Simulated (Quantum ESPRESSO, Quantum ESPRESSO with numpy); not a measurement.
# AlGaN2 ([0001] superlattice of 1 + 1 bilayers, cell built by hand): Seebeck coefficient, 900 K against p-type doping, fitted and tested on a withheld row

The structure was built from a prototype and need not be the compound's stable phase.

System: AlGaN2 ([0001] superlattice of 1 + 1 bilayers, cell built by hand), 1 Ga, 1 Al and 2 N in the cell, space group P3m1. Cell as run: a = 3.147, b = 3.147, c = 5.098 Å, angles 90.0, 90.0, 120.0°, 4 atoms.

Method: DFT PBEsol, scalar-relativistic, plane waves, GBRV ultrasoft pseudopotentials (Quantum ESPRESSO 7.5). Settings shared by all rows: cutoff 45 Ry. Semilocal functionals usually give gaps that are too small, and light masses that are too light along with them. Spin–orbit coupling is left out, which can shift and split bands of the heavier elements. The cell was built by hand with ideal stacking and relaxed free-standing, without a substrate.

Mean of the diagonal.

The table, with one value held back:

```
p-type doping (cm⁻³)  Seebeck coefficient, 900 K (μV/K)
            1.000e17                              987.1
            1.000e18                              788.7
            3.000e18                                  ?
            1.000e19                              590.4
            3.000e19                              496.0
            1.000e20                              393.2
            3.000e20                              301.2
            1.000e21                              205.9
```

**Question.** Choose a law, fit it, and give the withheld Seebeck coefficient, 900 K (p-type doping = 3.000e18 cm⁻³).

**Law.** For a non-degenerate semiconductor the Seebeck coefficient moves by (k/e) ln 10 = 198 μV/K for each decade of carriers, a straight line in log10 n. Only rows with |S| over 200 μV/K (a picked bound, near the onset of degeneracy) and past any maximum of |S| are used. In symbols, S = c0 + c1 log10 n, with Seebeck coefficient, 900 K in μV/K.

**Fit.** Least squares on 7 rows: the means are 19.2791 for log10 n and 537.5 for the value; the sums about the means are Sxx = 11.8636 and Sxy = -2326.71. So c1 = Sxy/Sxx = -196.122 and c0 = 537.5 − c1 × 19.2791 = 4318.56.

```
p-type doping (cm⁻³)  log10 n  computed     fit  computed − fit
            1.000e17       17     987.1  984.49            2.61
            1.000e18       18     788.7  788.36            0.34
            1.000e19       19     590.4  592.24           -1.84
            3.000e19   19.477     496.0  498.69           -2.69
            1.000e20       20     393.2  396.12           -2.92
            3.000e20   20.477     301.2  302.57           -1.37
            1.000e21       21     205.9  200.00            5.90
```

The slope is -196 μV/K a decade, 99 % of the non-degenerate 198.

**Prediction.** At p-type doping = 3.000e18 cm⁻³, log10 n = 18.477, so the law predicts 694.81 μV/K. The computed value is 694.0 μV/K, 0.81 below the prediction (0.1 % of it). The row lies between fitted rows, so this is an interpolation. The miss is smaller than the rms residual of the fit, 3.00.

Wall times in the study that this comes from, which may hold more runs than are used here (Quantum ESPRESSO's pw.x, PBEsol, AlGaN2, 4 atoms, cutoff 45 Ry), all on 4 MPI ranks of Intel Xeon at 2.70GHz, shared host:

| run | k-mesh | dense mesh | runs | wall time |
| --- | --- | --- | --- | --- |
| SCF | 6×6×4 | – | 1 | 7.5 s |
| cell relaxation | 9×9×4 | – | 1 | 80 s |
| SCF | 9×9×4 | – | 1 | 11 s |
| states at fixed density | 12×12×8 | 12×12×8 | 1 | 18 s |
| bands at fixed density | – | – | 2 | 12 to 17 s each |

Each time is that of one step. Some steps read the files of earlier runs, which need not all be listed here.

[Launcher and loader lines and one remark on files are left out of these logs.]

[Logs are printed without paths, hosts, clocks, repeated set-up lines and the standing remarks that a program may print on its own settings, such as how far it seeks lower states.]

[Hosts, paths, dates, database ids (printed as entryN), source tags and the programs' standing remarks are cut or masked in the printed files.]
